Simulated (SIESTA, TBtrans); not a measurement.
# 17 atomic layers of InP(001), P-terminated, between Ag(100) leads (relaxed at zero bias, lead layers held): electron transport, part 2 of 2

A study of how the conductance of 17 atomic layers of InP(001), P-terminated, between Ag(100) leads (relaxed at zero bias, lead layers held) changes with the level of theory. The current runs along the third cell vector; the first and last atoms are layers of the leads.

SIESTA 5.4.2 and TBtrans 5.4.2; PBE, numerical atomic orbitals (DZP), PseudoDojo norm-conserving files converted to PSML; other levels are named step by step (the session's first sound run).

So far, conductance (G₀): step 5 (transmission at zero bias, case PBE, DZP, periodic) 0.00221. Also open channels of the lead: step 5 1.84.

## Step 6: The junction at zero bias, case basis SZP

This step: PBE, numerical atomic orbitals (SZP), PseudoDojo norm-conserving files converted to PSML; periodic run of the junction (SIESTA 5.4.2).

Changed here: basis SZP. A smaller basis is cheaper as a rule and a larger one more complete; the conductance shows what that is worth. The electrode was run again at this level first.

Input file DEV.fdf:

```
SystemLabel DEV
NumberOfAtoms 43
NumberOfSpecies 3
%block ChemicalSpeciesLabel
  1 47 Ag
  2 15 P
  3 49 In
%endblock ChemicalSpeciesLabel
LatticeConstant 1.0 Ang
%block LatticeVectors
  4.150000 0.000000 0.000000
  0.000000 4.150000 0.000000
  0.000000 0.000000 52.200938
%endblock LatticeVectors
AtomicCoordinatesFormat Ang
%block AtomicCoordinatesAndAtomicSpecies
  0.000000 0.000000 1.037500 1
  2.075000 2.075000 1.037500 1
  2.075000 0.000000 3.112500 1
  0.000000 2.075000 3.112500 1
  0.000000 0.000000 5.187500 1
  2.075000 2.075000 5.187500 1
  2.075000 0.000000 7.262500 1
  0.000000 2.075000 7.262500 1
  -0.000000 -0.000000 9.304532 1
  2.075000 2.075000 9.295205 1
  2.075000 -0.000000 11.276858 1
  -0.000000 2.075000 11.525541 1
  0.000000 0.000000 12.972891 2
  2.075000 -0.000000 14.534527 3
  2.075000 2.075000 16.023525 2
  -0.000000 2.075000 17.520694 3
  0.000000 0.000000 19.020935 2
  2.075000 0.000000 20.533911 3
  2.075000 2.075000 22.042323 2
  -0.000000 2.075000 23.553472 3
  0.000000 0.000000 25.063147 2
  2.075000 0.000000 26.572736 3
  2.075000 2.075000 28.083825 2
  -0.000000 2.075000 29.592119 3
  0.000000 0.000000 31.105155 2
  2.075000 -0.000000 32.605417 3
  2.075000 2.075000 34.102511 2
  -0.000000 2.075000 35.590891 3
  0.000000 0.000000 37.152140 2
  2.075000 -0.000000 38.600061 1
  0.000000 2.075000 38.849031 1
  0.000000 0.000000 40.824321 1
  2.075000 2.075000 40.832448 1
  2.075000 0.000000 42.878259 1
  0.000000 2.075000 42.880776 1
  0.000000 0.000000 44.938438 1
  2.075000 2.075000 44.938438 1
  2.075000 0.000000 47.013438 1
  0.000000 2.075000 47.013438 1
  0.000000 0.000000 49.088438 1
  2.075000 2.075000 49.088438 1
  2.075000 0.000000 51.163438 1
  0.000000 2.075000 51.163438 1
%endblock AtomicCoordinatesAndAtomicSpecies
XC.Functional GGA
XC.Authors PBE
PAO.BasisSize SZP
PAO.EnergyShift 0.01 Ry
PAO.SplitNorm 0.15
Mesh.Cutoff 300 Ry
ElectronicTemperature 300 K
Spin non-polarized
MaxSCFIterations 200
SCF.MustConverge true
SCF.DM.Tolerance 0.0001
SCF.H.Tolerance 0.001 eV
SCF.Mixer.Method Pulay
SCF.Mixer.Weight 0.05
SCF.Mixer.History 10
WriteMullikenPop 1
%block kgrid.MonkhorstPack
  6 0 0 0.0
  0 6 0 0.0
  0 0 2 0.0
%endblock kgrid.MonkhorstPack
%block TS.Elecs
  Left
  Right
%endblock TS.Elecs
%block TS.Elec.Left
  HS ELEC.TSHS
  DM-init bulk
  chemical-potential Left
  semi-inf-direction -A3
  electrode-position 1
  bulk true
  Eta 0.0001 eV
  Out-of-core true
  tbt.Out-of-core false
%endblock TS.Elec.Left
%block TS.Elec.Right
  HS ELEC.TSHS
  DM-init bulk
  chemical-potential Right
  semi-inf-direction +A3
  electrode-position end -1
  bulk true
  Eta 0.0001 eV
  Out-of-core true
  tbt.Out-of-core false
%endblock TS.Elec.Right
%block TS.ChemPots
  Left
  Right
%endblock TS.ChemPots
%block TS.ChemPot.Left
  mu V/2
  contour.eq
    begin
      C-Left
      T-Left
    end
%endblock TS.ChemPot.Left
%block TS.Contour.C-Left
  part circle
  from -110.0 eV + V/2 to -10 kT + V/2
  points 40
  method g-legendre
%endblock TS.Contour.C-Left
%block TS.Contour.T-Left
  part tail
  from prev to inf
  points 10
  method g-fermi
%endblock TS.Contour.T-Left
%block TS.ChemPot.Right
  mu -V/2
  contour.eq
    begin
      C-Right
      T-Right
    end
%endblock TS.ChemPot.Right
%block TS.Contour.C-Right
  part circle
  from -110.0 eV - V/2 to -10 kT - V/2
  points 40
  method g-legendre
%endblock TS.Contour.C-Right
%block TS.Contour.T-Right
  part tail
  from prev to inf
  points 10
  method g-fermi
%endblock TS.Contour.T-Right
TS.Elecs.Neglect.Principal true
TS.Contours.Eq.Pole 2.5 eV
%block TS.Contours.nEq
  neq
%endblock TS.Contours.nEq
%block TS.Contour.nEq.neq
  part line
  from -|V|/2 - 5 kT to |V|/2 + 5 kT
  delta 0.02 eV
  method mid-rule
%endblock TS.Contour.nEq.neq
Diag.ParallelOverK true
SaveElectrostaticPotential true
DM.UseSaveDM true
SolutionMethod diagon
TS.HS.Save true
```

The run is started by

```console
$ OMP_NUM_THREADS=1 mpirun -n 4 siesta DEV.fdf > szp.scf0.out
```

Run time: 4.1 min. Hardware: 4 MPI ranks of Arm Neoverse V2, shared host; peak memory 1.5 GiB.

This step gave:

- free energy: -125792.0537 eV
- Fermi energy: -3.027 eV
- orbitals: 531
- lead step: 0.006502 eV

Counted from each run's Fermi level, the end layer's on-site energies lie 0.0065 eV from those of the bulk electrode, a small step on average. The largest force on an atom between the electrode layers is 0.39 eV/Å.

## Step 7: T(E) at 0 V, case basis SZP

This step: PBE, numerical atomic orbitals (SZP), PseudoDojo norm-conserving files converted to PSML; Hamiltonian of the periodic cell between leads' self-energies (TBtrans 5.4.2).

Input file TBT.fdf:

```
TS.Voltage 0 eV
TBT.HS DEV.TSHS
%block TBT.k
  12 0 0 0.0
  0 12 0 0.0
  0 0 1 0.0
%endblock TBT.k
%block TBT.Contour.line
  from -1.02 eV to 1.02 eV
  delta 0.04 eV
  method mid-rule
%endblock TBT.Contour.line
TBT.T.Bulk true
TBT.DOS.Gf true
TBT.T.Eig 0
TBT.Elecs.Eta 0.0001 eV
%include DEV.fdf
```

The run is started by

```console
$ OMP_NUM_THREADS=1 mpirun -n 4 tbtrans TBT.fdf > szp.tbt0.out
```

Elapsed: 1.8 min, on 4 MPI ranks; peak memory 0.21 GiB.

Numbers from this step:

```yaml
transmission_at_the_fermi_level: 0.001702
conductance: 0.001742 G₀
conductance_per_area: 7.84e11 S/m²
```

One spin. Table of transmission by energy, zero at the Fermi level:

```
energy (eV)  transmission
     -1.000        0.0825
     -0.960        0.0672
     -0.880        0.0386
     -0.840        0.0346
     -0.800        0.0249
     -0.720        0.0105
     -0.680       0.00878
     -0.640       0.00777
     -0.560       0.00619
     -0.520       0.00565
     -0.440       0.00533
     -0.400       0.00537
     -0.360        0.0101
     -0.280       0.00338
     -0.240       0.00297
     -0.200       0.00254
     -0.120       0.00209
     -0.080       0.00218
     -0.040       0.00181
      0.000       0.00170
      0.040       0.00162
      0.080       0.00159
      0.120       0.00154
      0.200       0.00156
      0.240       0.00159
      0.280       0.00165
      0.360       0.00185
      0.400       0.00201
      0.440       0.00222
      0.520       0.00285
      0.560       0.00331
      0.640       0.00468
      0.680       0.00568
      0.720       0.00694
      0.800        0.0103
      0.840        0.0124
      0.880        0.0153
      0.960        0.0293
      1.000        0.0426
```

The conductance is 0.00174 G0, 21 % under that of the case PBE, DZP, periodic. A single transverse k-point gives 88 % of T at the Fermi level, so the value hangs on the mesh. Per area that is a resistance of 1.28 Ω µm².

## Step 8: The ladder of levels

This step: transmission of one junction over levels of basis, functional and code, with cost (SIESTA post-processed).

The levels are set side by side. They share one geometry, unless a row names other leads, so they differ by the settings that each row names.

Times from shared hosts. Ladder, by row:

```
             level  program  T at E_F, sum over listed spins  conductance (G0)  r.m.s. of T(E) from the first row  core-minutes, all zero-bias steps
PBE, DZP, periodic  TBtrans                         0.002159          0.002205                                  0                               69.6
         basis SZP  TBtrans                         0.001702          0.001742                           0.004937                              24.51
```

1e-10 stands for smaller values and for energies where a level's lead has no channel. Table of transmission by energy, zero at the Fermi level:

```
energy (eV)  PBE, DZP, periodic  basis SZP
     -1.000              0.0882     0.0825
     -0.920              0.0549     0.0348
     -0.800              0.0295     0.0249
     -0.720              0.0126     0.0105
     -0.600             0.00802    0.00687
     -0.520             0.00685    0.00565
     -0.440             0.00717    0.00533
     -0.360              0.0136     0.0101
     -0.320             0.00553    0.00445
     -0.240             0.00384    0.00297
     -0.160             0.00294    0.00229
     -0.040             0.00230    0.00181
      0.000             0.00216    0.00170
      0.040             0.00205    0.00162
      0.160             0.00194    0.00153
      0.240             0.00204    0.00159
      0.320             0.00225    0.00173
      0.440             0.00297    0.00222
      0.520             0.00389    0.00285
      0.600             0.00542    0.00390
      0.720             0.00941    0.00694
      0.800              0.0137     0.0103
      0.920              0.0350     0.0202
      1.000              0.0491     0.0426
```

## Step 9: What came out

| Quantity | Value |
| --- | --- |
| conductance, PBE, DZP, periodic | 0.00221 G₀ |
| conductance, basis SZP | 0.00174 G₀ |
| largest force component left on a free atom in the relaxation shown, at its settings | 0.0706 eV/Å |

**Reading.** The conductance is 0.00221 G0 by PBE, DZP, periodic and spans 0.00174 (basis SZP) to 0.00221 G0 (PBE, DZP, periodic) over the 2 levels of the ladder counted here; side tests aren't counted. So the choice matters moderately. In the case PBE, DZP, periodic the junction passes 0.12 % of what the lead's channels allow. Among rungs that give a conductance the cost spans 25 to 70 core-minutes on shared hosts, where costs within about 30 % count as alike and the number of cycles enters too; no other level comes within 10 % of the conductance by PBE, DZP, periodic. The transverse mesh and the energy step were not refined, so the conductance is not shown to be converged. The barrier is strained to the lead's lattice, with one termination and registry; semilocal functionals give it too small a gap. Of the session's 8 records, 1 is not shown: repeated electrode runs and relaxations, cycles of the same form as earlier ones, some side tests of settings, or summaries that rest on unsound runs.

[Logs are printed without paths, hosts, clocks, repeated set-up lines and the standing remarks that a program may print on its own settings, such as how far it seeks lower states.]

[Hosts, paths, dates, database ids (printed as entryN), source tags and the programs' standing remarks are cut or masked in the printed files.]
